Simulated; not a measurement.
# Simulated STM of Ag(110)-(1x2)-C, longbridge site

Aim: Tersoff-Hamann images and vacuum spectra of Ag(110)-(1x2)-C, longbridge site.

Method: plane-wave DFT, PBE, built-in PAW, in the first sound run; inputs show where later runs differ.

## 1. Starting point

The cell holds 11 atoms: 10 Ag and 1 C. Cell: a = 8.180 Å, b = 2.892 Å, c = 23.731 Å, α = 90.0°, β = 90.0°, γ = 90.0°. Vacuum lies along c.

## 2. Relaxing the slab

The structure is relaxed first, because levels and dipoles at a surface follow the positions of the outer atoms.

Input file input.yaml:

```yaml
crystal:
  lattice:
    - [8.18, 0.0, 0.0]
    - [0.0, 2.8920667351, 0.0]
    - [0.0, 0.0, 23.7314660411]
  atoms:
    - { symbol: Ag, position: [0.0, 0.0, 0.3581742479] }
    - { symbol: Ag, position: [0.5, 0.0, 0.3581742479] }
    - { symbol: Ag, position: [0.25, 0.5, 0.4191074142] }
    - { symbol: Ag, position: [0.75, 0.5, 0.4191074142] }
    - { symbol: Ag, position: [0.0, 0.0, 0.4800405805] }
    - { symbol: Ag, position: [0.5, 0.0, 0.4800405805] }
    - { symbol: Ag, position: [0.25, 0.5, 0.5409737469] }
    - { symbol: Ag, position: [0.75, 0.5, 0.5409737469] }
    - { symbol: Ag, position: [0.0, 0.0, 0.6019069132] }
    - { symbol: Ag, position: [0.5, 0.0, 0.6019069132] }
    - { symbol: C, position: [0.25, 0.0, 0.6418257521] }
kpoints:
  mp_grid: { grid: [4, 10, 1] }
hamiltonian:
  xc: pbe
scf:
  occupations: { method: fermi_dirac, width: 0.1 }
  convergence: { dr2_threshold: 1.0e-08 }
efield:
  axis: 3
  dipole_correction: true
  ramp_position: 0.97
  ramp_width: 0.06
relax:
  f_tol: 0.015
  max_steps: 90
  constraints: [{ sites: [0, 1, 2, 3] }]
output:
  write_potential: true
  write_density: true
  volumetric_format: npy
```

Started as:

```
> dft run input.yaml --threads 4 --pin off --max-ram 6144MiB --backend cpu --events-out ev --progress --plain --runs-dir out
```

Numbers of over 12 decimals in the logs are rounded to 6 here.

The log of the run:

```text
Engine: dft, x86_64-unknown-linux-gnu
Pseudopotentials: kind: paw
Pseudopotential: Ag, paw, valence charge 19, recommended cutoff 420 eV (normal), Ag.paw
Pseudopotential: C, paw, valence charge 4, recommended cutoff 420 eV (normal), C.paw
Functional definition: PBE
  parameter kappa = 0.804
  parameter beta = 0.066725
  exchange = pbe_x(kappa = kappa, mu = beta*pi^2/3)
  correlation = pbe_c(beta = beta)
Crystal: 11 atoms, lattice volume = 561.418 Å³
Basis set: ecut = 420 eV, 10953 PW (Γ), exchange–correlation on 120×40×320 points (8 copies of the dense FFT grid, shifted against one another)
Bands: 117, of which v1, the nominal top of the filled ones, is band 97 counted from 1 (96 counted from 0)
Symmetry: 4 space group operations
Space group: Pmm2 (ITA 25), of the structure as read, at distance tolerance 8.2e-5 Å
k-points: 18 of 40
Non-local potential: Ag, projectors of the file, l = 0: 3, l = 1: 2, l = 2: 2, l = 3: 1
Non-local potential: C, projectors of the file, l = 0: 2, l = 1: 2, l = 2: 1
PAW form: soft (Blöchl's): semilocal exchange-correlation on the pseudo side does not see the compensation charge
PAW one-centre angular grid: Ag, 590 points (default); XC on 64 Gauss nodes
PAW one-centre angular grid: C, 110 points (default); XC on 64 Gauss nodes
Initial density: superposition of atomic densities (neutral atoms: chi_scale 0, normalization atom), corrected by the library's trained network
Initial wavefunctions: pseudopotential atomic-orbital guess
Functional: x = pbe(κ = 0.804, μ = 0.219515), c = pbe(β = 0.066725)
SCF iter   1: F=—  HF=-76149.076718 eV  |F-HF|=—  |Δ(HF+E_count)|=         —  Δρ=2.79e-3  dr2=1.39e-1  ethr=1.77e-3  p=-0.181 e·Å  D=-5.82e-2 V/Å  ΔV_dip=1.38 eV  dr2_dipole=5.20e-2  V_vac-E_F(+/−)=5.42/4.04 eV  ⟨swp⟩=7.1  Hψ=8609  notcnv=0  defer=84
efield: sawtooth ramp at fractional position 0.9700 (set: `efield.ramp_position`, or a place that a band, a saddle search or an elastic batch's reference lends), width 0.0600; the density the first Hamiltonian is built on has a dipole p = -0.181 e·Å; the dipole correction subtracts the counter field D = -5.82e-2 V/Å, which shifts the + side's vacuum level by +1.38 eV against the − side's; the planar-averaged density in the ramp window peaks in size at 5.8e-6 e/Å³
preconditioner: auto → LDOS  [metal: Δε(μ)=0.062 eV  Ē_g=8.645 eV  σ=0.100 eV  W_gap=0.15  n_scr=86 (ndim 8)  ℏωp=16.7 eV  f_vac=0.622  D(μ)=4.43/eV (n_scr^D=22)  β→1.0]
SCF iter   2: F=—  HF=-76149.083291 eV  |F-HF|=—  |Δ(HF+E_count)|=   6.57e-3  Δρ=1.66e-3  dr2=2.64e-2  ethr=7.17e-5  p=-0.132 e·Å  D=-4.25e-2 V/Å  ΔV_dip=1.01 eV  dr2_dipole=5.76e-3  V_vac-E_F(+/−)=5.35/4.34 eV  ⟨swp⟩=2.1  Hψ=3608  notcnv=0  defer=121
SCF iter   3: F=—  HF=-76149.080369 eV  |F-HF|=—  |Δ(HF+E_count)|=   2.92e-3  Δρ=7.91e-4  dr2=4.25e-3  ethr=1.36e-5  p=-0.144 e·Å  D=-4.63e-2 V/Å  ΔV_dip=1.10 eV  dr2_dipole=2.80e-4  V_vac-E_F(+/−)=5.36/4.26 eV  ⟨swp⟩=2.3  Hψ=3213  notcnv=0  defer=121
SCF iter   4: F=—  HF=-76149.079397 eV  |F-HF|=—  |Δ(HF+E_count)|=   9.72e-4  Δρ=1.30e-4  dr2=1.35e-4  ethr=2.19e-6  p=-0.141 e·Å  D=-4.55e-2 V/Å  ΔV_dip=1.08 eV  dr2_dipole=8.15e-6  V_vac-E_F(+/−)=5.36/4.28 eV  ⟨swp⟩=2.2  Hψ=3471  notcnv=0  defer=121
SCF iter   5: F=—  HF=-76149.079418 eV  |F-HF|=—  |Δ(HF+E_count)|=   2.03e-5  Δρ=6.76e-5  dr2=2.55e-5  ethr=6.96e-8  p=-0.141 e·Å  D=-4.53e-2 V/Å  ΔV_dip=1.08 eV  dr2_dipole=9.79e-7  V_vac-E_F(+/−)=5.36/4.28 eV  ⟨swp⟩=3.3  Hψ=3816  notcnv=0  defer=121
SCF iter   6: F=—  HF=-76149.079490 eV  |F-HF|=—  |Δ(HF+E_count)|=   7.22e-5  Δρ=2.16e-5  dr2=2.60e-6  ethr=1.31e-8  p=-0.141 e·Å  D=-4.54e-2 V/Å  ΔV_dip=1.08 eV  dr2_dipole=3.91e-8  V_vac-E_F(+/−)=5.36/4.28 eV  ⟨swp⟩=2.0  Hψ=2986  notcnv=0  defer=121
SCF iter   7: F=—  HF=-76149.079245 eV  |F-HF|=—  |Δ(HF+E_count)|=   2.45e-4  Δρ=6.83e-6  dr2=2.52e-7  ethr=1.34e-9  p=-0.141 e·Å  D=-4.54e-2 V/Å  ΔV_dip=1.08 eV  dr2_dipole=3.37e-9  V_vac-E_F(+/−)=5.36/4.28 eV  ⟨swp⟩=2.0  Hψ=3124  notcnv=0  defer=121
SCF iter   8: F=—  HF=-76149.079245 eV  |F-HF|=—  |Δ(HF+E_count)|=   2.40e-7  Δρ=2.99e-6  dr2=4.47e-8  ethr=1.30e-10  p=-0.141 e·Å  D=-4.54e-2 V/Å  ΔV_dip=1.08 eV  dr2_dipole=8.09e-10  V_vac-E_F(+/−)=5.36/4.28 eV  ⟨swp⟩=2.4  Hψ=3074  notcnv=0  defer=121
SCF iter   9: F=-76149.079245 eV  HF=-76149.079245 eV  |F-HF|=2.48e-8  |Δ(HF+E_count)|=   4.36e-8  Δρ=8.81e-7  dr2=3.58e-9  ethr=5.15e-12  p=-0.141 e·Å  D=-4.54e-2 V/Å  ΔV_dip=1.08 eV  dr2_dipole=7.15e-12  V_vac-E_F(+/−)=5.36/4.28 eV  ⟨swp⟩=9.0  Hψ=13338  notcnv=0
SCF 1 converged in 9 iterations: F = -76149.079245 eV  dr2 = 3.58e-9
  greatest PAW one-centre occupation: 1.000 electrons in one spin orbital (limit 2), on the Ag atom at site 7 (counted from 0), in its partial waves of l = 0
relax step   1: F+E_penalty+E_count = -76149.07924482 eV  Δ(F+E_penalty+E_count) = +0.000e0 eV  max|allowed force component| = 1.170e0 eV/Å  Δτ_max = 0.0000 Å  (9 SCF iters, accepted)
Initial density: handed on by an earlier stage of this run
Initial wavefunctions: those handed on with the density
iter 1 solved again at ethr=2.68e-4 eV; its pass at ethr=3.10e-3 eV (dr2=5.19e-1 eV) is discarded
SCF iter   1: F=—  HF=-76149.481056 eV  |F-HF|=—  |Δ(HF+E_count)|=         —  Δρ=7.65e-3  dr2=5.08e-1  ethr=2.68e-4  p=-0.141 e·Å  D=-4.54e-2 V/Å  ΔV_dip=1.08 eV  dr2_dipole=1.84e-2  V_vac-E_F(+/−)=5.39/4.31 eV  ⟨swp⟩=1.2  Hψ=7625  notcnv=0  defer=137
efield: sawtooth ramp at fractional position 0.9700 (set: `efield.ramp_position`, or a place that a band, a saddle search or an elastic batch's reference lends), width 0.0600; the density the first Hamiltonian is built on has a dipole p = -0.141 e·Å; the dipole correction subtracts the counter field D = -4.54e-2 V/Å, which shifts the + side's vacuum level by +1.08 eV against the − side's; the planar-averaged density in the ramp window peaks in size at 1.0e-6 e/Å³
preconditioner: auto → LDOS  [metal: Δε(μ)=0.078 eV  Ē_g=8.645 eV  σ=0.100 eV  W_gap=0.19  n_scr=86 (ndim 8)  ℏωp=16.7 eV  f_vac=0.618  D(μ)=3.99/eV (n_scr^D=22)  β→1.0]
SCF iter   2: F=—  HF=-76149.438726 eV  |F-HF|=—  |Δ(HF+E_count)|=   4.23e-2  Δρ=4.54e-3  dr2=2.13e-1  ethr=2.62e-4  p=-0.112 e·Å  D=-3.60e-2 V/Å  ΔV_dip=0.85 eV  dr2_dipole=2.90e-2  V_vac-E_F(+/−)=5.13/4.28 eV  ⟨swp⟩=2.3  Hψ=3618  notcnv=0  defer=137
SCF iter   3: F=—  HF=-76149.400841 eV  |F-HF|=—  |Δ(HF+E_count)|=   3.79e-2  Δρ=1.58e-3  dr2=2.27e-2  ethr=1.10e-4  p=-0.128 e·Å  D=-4.14e-2 V/Å  ΔV_dip=0.98 eV  dr2_dipole=9.07e-5  V_vac-E_F(+/−)=5.26/4.28 eV  ⟨swp⟩=2.0  Hψ=3334  notcnv=0  defer=137
[...]
SCF 3 converged in 9 iterations: F = -76149.522840 eV  dr2 = 8.90e-9
  greatest PAW one-centre occupation: 1.000 electrons in one spin orbital (limit 2), on the Ag atom at site 6 (counted from 0), in its partial waves of l = 0
relax step   3: F+E_penalty+E_count = -76149.52284001 eV  Δ(F+E_penalty+E_count) = -1.260e-1 eV  max|allowed force component| = 3.590e-1 eV/Å  Δτ_max = 0.1948 Å  (9 SCF iters, accepted)
[...]
relax step   4: F+E_penalty+E_count = -76149.58884847 eV  Δ(F+E_penalty+E_count) = -6.601e-2 eV  max|allowed force component| = 1.132e-1 eV/Å  Δτ_max = 0.1958 Å  (9 SCF iters, accepted)
[...]
relax step   5: F+E_penalty+E_count = -76149.60249124 eV  Δ(F+E_penalty+E_count) = -1.364e-2 eV  max|allowed force component| = 3.068e-2 eV/Å  Δτ_max = 0.1141 Å  (9 SCF iters, accepted)
SCF iter   1: F=—  HF=-76149.604647 eV  |F-HF|=—  |Δ(HF+E_count)|=         —  Δρ=6.98e-4  dr2=2.62e-3  ethr=4.54e-5  p=-0.077 e·Å  D=-2.47e-2 V/Å  ΔV_dip=0.59 eV  dr2_dipole=9.67e-5  V_vac-E_F(+/−)=4.88/4.29 eV  ⟨swp⟩=3.0  Hψ=4006  notcnv=0  defer=142
efield: sawtooth ramp at fractional position 0.9700 (set: `efield.ramp_position`, or a place that a band, a saddle search or an elastic batch's reference lends), width 0.0600; the density the first Hamiltonian is built on has a dipole p = -0.077 e·Å; the dipole correction subtracts the counter field D = -2.47e-2 V/Å, which shifts the + side's vacuum level by +0.59 eV against the − side's; the planar-averaged density in the ramp window peaks in size at 2.7e-7 e/Å³
preconditioner: auto → LDOS  [metal: Δε(μ)=0.023 eV  Ē_g=8.698 eV  σ=0.100 eV  W_gap=0.06  n_scr=86 (ndim 8)  ℏωp=16.7 eV  f_vac=0.618  D(μ)=4.25/eV (n_scr^D=22)  β→1.0]
SCF iter   2: F=—  HF=-76149.604288 eV  |F-HF|=—  |Δ(HF+E_count)|=   3.59e-4  Δρ=5.15e-4  dr2=2.22e-3  ethr=1.35e-6  p=-0.074 e·Å  D=-2.38e-2 V/Å  ΔV_dip=0.57 eV  dr2_dipole=3.30e-4  V_vac-E_F(+/−)=4.86/4.30 eV  ⟨swp⟩=2.6  Hψ=4038  notcnv=0  defer=142
SCF iter   3: F=—  HF=-76149.603791 eV  |F-HF|=—  |Δ(HF+E_count)|=   4.97e-4  Δρ=7.34e-5  dr2=5.27e-5  ethr=1.14e-6  p=-0.075 e·Å  D=-2.43e-2 V/Å  ΔV_dip=0.58 eV  dr2_dipole=5.68e-6  V_vac-E_F(+/−)=4.87/4.30 eV  ⟨swp⟩=2.0  Hψ=3054  notcnv=0  defer=142
SCF iter   4: F=—  HF=-76149.603830 eV  |F-HF|=—  |Δ(HF+E_count)|=   3.97e-5  Δρ=4.86e-5  dr2=1.73e-5  ethr=2.72e-8  p=-0.075 e·Å  D=-2.42e-2 V/Å  ΔV_dip=0.58 eV  dr2_dipole=7.94e-7  V_vac-E_F(+/−)=4.87/4.29 eV  ⟨swp⟩=3.1  Hψ=4252  notcnv=0  defer=142
SCF iter   5: F=—  HF=-76149.603812 eV  |F-HF|=—  |Δ(HF+E_count)|=   1.83e-5  Δρ=9.91e-6  dr2=8.25e-7  ethr=8.92e-9  p=-0.075 e·Å  D=-2.43e-2 V/Å  ΔV_dip=0.58 eV  dr2_dipole=6.02e-8  V_vac-E_F(+/−)=4.87/4.29 eV  ⟨swp⟩=2.0  Hψ=3477  notcnv=0  defer=142
SCF iter   6: F=—  HF=-76149.603527 eV  |F-HF|=—  |Δ(HF+E_count)|=   2.85e-4  Δρ=3.24e-6  dr2=6.01e-8  ethr=4.25e-10  p=-0.075 e·Å  D=-2.43e-2 V/Å  ΔV_dip=0.58 eV  dr2_dipole=1.12e-10  V_vac-E_F(+/−)=4.87/4.29 eV  ⟨swp⟩=2.0  Hψ=3042  notcnv=0  defer=142
SCF iter   7: F=—  HF=-76149.603527 eV  |F-HF|=—  |Δ(HF+E_count)|=   1.08e-7  Δρ=1.50e-6  dr2=1.27e-8  ethr=5.15e-12  p=-0.075 e·Å  D=-2.43e-2 V/Å  ΔV_dip=0.58 eV  dr2_dipole=8.74e-10  V_vac-E_F(+/−)=4.87/4.29 eV  ⟨swp⟩=9.0  Hψ=13221  notcnv=0
SCF iter   8: F=-76149.603527 eV  HF=-76149.603527 eV  |F-HF|=4.29e-9  |Δ(HF+E_count)|=   1.86e-8  Δρ=3.82e-7  dr2=8.68e-10  ethr=5.15e-12  p=-0.075 e·Å  D=-2.43e-2 V/Å  ΔV_dip=0.58 eV  dr2_dipole=6.15e-11  V_vac-E_F(+/−)=4.87/4.29 eV  ⟨swp⟩=8.0  Hψ=12302  notcnv=0
SCF 6 converged in 8 iterations: F = -76149.603527 eV  dr2 = 8.68e-10
relax step   6: F+E_penalty+E_count = -76149.60352702 eV  Δ(F+E_penalty+E_count) = -1.036e-3 eV  max|allowed force component| = 3.447e-3 eV/Å  Δτ_max = 0.0307 Å  (8 SCF iters, accepted)
NSCF: frozen V_eff on 18 k-points
the band table was solved once a step of the walk had ended and its energy, with any forces and stress, was formed, with the checks that follow a solve (11211 applications of the Hamiltonian). They found nothing against the state; the energy, forces and stress were not computed again (output.eigenvalues in the input reference)
WARN: The output density's exchange-correlation potential varies sharply where the density is thin. Do not read a vacuum level from v_tot or v_xc, or from such a field of the output density. On a cell that repeats whose density bears no net charge and no dipole along the vacuum's axis use v_es (v_loc + v_h of the components); under efield.dipole_correction with no amplitude use v_es + v_field, which holds any externa [...]
SCF converged after 8 iterations
Free energy (F): -76149.603527 eV
Harris-Foulkes:  -76149.603527 eV  (|F-HF|=4.29e-9)
Internal energy: -76149.465560 eV  (E = F + TS)
E sigma→0 (E₀):  -76149.534544 eV
Entropy (-TS):   -0.137967 eV (-12.542 meV/atom)
Fermi energy:    2.271131 eV
Dipole field:    D = -0.024261 V/Å  (p = -0.075272 e·Å, saw-weighted, corrected)
Work function:   Φ+ = 4.8697 eV   Φ− = 4.2939 eV
Levels:          The Fermi level and band energies are counted from a zero that moves with the ramp; work functions are not
--- Per-component energies (eV) ---
  E_band       = -5194.168788
  E_kinetic    = 5347.095567
  E_local      = -286048.226649  (includes V_loc(G=0)·N_el)
  E_nonlocal   = 829.327221
  E_hartree    = 140599.346301
  E_xc         = -1888.566500
  E_vxc        = -2397.096593  (∫ρ·V_xc dr)
  E_paw        = -39119.231943  (= ΣΔE_a)
  E_vpaw       = -4122.519752  (= ΣTr[D̂ρ^β])
  E_aug_tail   = 0.003207  (compensation charges beyond the density's cutoff)
  E_efield     = 0.000913  (sawtooth field / dipole correction)
  E_vefield    = -1.441640  (∫n·V_field dr)
  E_ewald      = 104130.786323
  E_smearing   = -0.137967  (= −TS)
  E_closure    = -0.000000  (closes the sum)
  Σ components = -76149.603527   (vs F -76149.603527, Δ=0.00e0)
--- Forces (eV/Å), atoms counted from 1 ---
  atom   1  Ag    -0.01064959     0.00000000     0.10157431
  atom   2  Ag     0.01064959     0.00000000     0.10157431
  atom   3  Ag     0.00000000     0.00000000    -0.07102244
  atom   4  Ag     0.00000000     0.00000000    -0.13220285
  atom   5  Ag     0.00012161     0.00000000     0.00219646
  atom   6  Ag    -0.00012161     0.00000000     0.00219646
  atom   7  Ag     0.00000000     0.00000000     0.00003995
  atom   8  Ag     0.00000000     0.00000000     0.00134714
  atom   9  Ag    -0.00232884     0.00000000    -0.00112999
  atom  10  Ag     0.00232884     0.00000000    -0.00112999
  atom  11  C      0.00000000     0.00000000    -0.00344680
  max |Σ_I F_I| component: 3.44e-6 eV/Å
--- Band table (eV; the first three rows and the last of 18) ---
  k-point 0: bands = [... 93 lower, -0.5465, -0.2767, -0.1971, 0.6013, 1.4553, 1.9477, 2.3089, 3.5907, ... 16 higher]
  k-point 1: bands = [... 93 lower, -0.5718, 0.0277, 0.2645, 0.8339, 1.6180, 2.3726, 2.5079, 3.7871, ... 16 higher]
  k-point 2: bands = [... 93 lower, -0.1747, 0.5314, 0.9322, 1.4348, 1.9846, 3.0004, 3.3421, 3.4805, ... 16 higher]
  k-point 17: bands = [... 93 lower, 2.4456, 2.4874, 2.7157, 2.7246, 3.4158, 3.8234, 3.8893, 4.6401, ... 16 higher]
--- Relaxed structure (6 steps of the walk, 6 accepted, 0 SCFs on fresh bases) ---
  F+E_penalty+E_count = -76149.60352702 eV   max|allowed force component| = 3.447e-3 eV/Å
  atoms:
    - { symbol: Ag, position: [0.0, 0.0, 0.358174] }
    - { symbol: Ag, position: [0.5, 0.0, 0.358174] }
    - { symbol: Ag, position: [0.25, 0.500000, 0.4191074142] }
    - { symbol: Ag, position: [0.75, 0.500000, 0.4191074142] }
    - { symbol: Ag, position: [-0.00484064, 0.0, 0.482819] }
    - { symbol: Ag, position: [0.504841, 0.0, 0.482819] }
    - { symbol: Ag, position: [0.25, 0.500000, 0.543658] }
    - { symbol: Ag, position: [0.75, 0.500000, 0.550536] }
    - { symbol: Ag, position: [-0.00908301, 0.0, 0.614783] }
    - { symbol: Ag, position: [0.509083, 0.0, 0.614783] }
    - { symbol: C, position: [0.25, 0.0, 0.614409] }
```

It took 2.1 min on 4 threads of Intel Xeon Platinum 8375C at 2.90GHz (Ice Lake), shared host; peak memory 1.9 GiB; 8.2 min of CPU time.

The steps of the relaxation:

```
step  energy less that of the first step (eV)  largest force component (eV/Å)
   1                                   0.0000                          1.1695
   2                                  -0.3176                          0.7616
   3                                  -0.4436                          0.3590
   4                                  -0.5096                          0.1132
   5                                  -0.5232                          0.0307
   6                                  -0.5243                          0.0034
```

Forces are held to the 4 operations that the run works with; a distortion that breaks them can't arise in this run.

The atoms that moved most (Å):

```
atom      dx     dy      dz  length
 C11   0.000  0.000  -0.651   0.651
 Ag9  -0.074  0.000   0.306   0.314
Ag10   0.074  0.000   0.306   0.314
 Ag8   0.000  0.000   0.227   0.227
 Ag6   0.040  0.000   0.066   0.077
 Ag5  -0.040  0.000   0.066   0.077
 Ag7   0.000  0.000   0.064   0.064
```

This step gave:

```yaml
energy_at_zero_smearing: -76149.5345 eV
work_function_upper_face: 4.870 eV
work_function_lower_face: 4.294 eV
dipole_along_the_normal: -0.07527 e·Å
step_between_the_vacuum_levels: 0.5758 eV
```

The relaxation took 6 steps and lowered the energy by 0.52 eV; the largest force on the free atoms ends at 0.0034 eV/Å.

The work function of the upper face is 4.87 eV.

(Part 1 of 4 ends here.)

[Logs are printed without paths, hosts, clocks, repeated set-up lines and the standing remarks that a program may print on its own settings, such as how far it seeks lower states.]

[Hosts, paths, dates, database ids (printed as entryN), source tags and the programs' standing remarks are cut or masked in the printed files.]
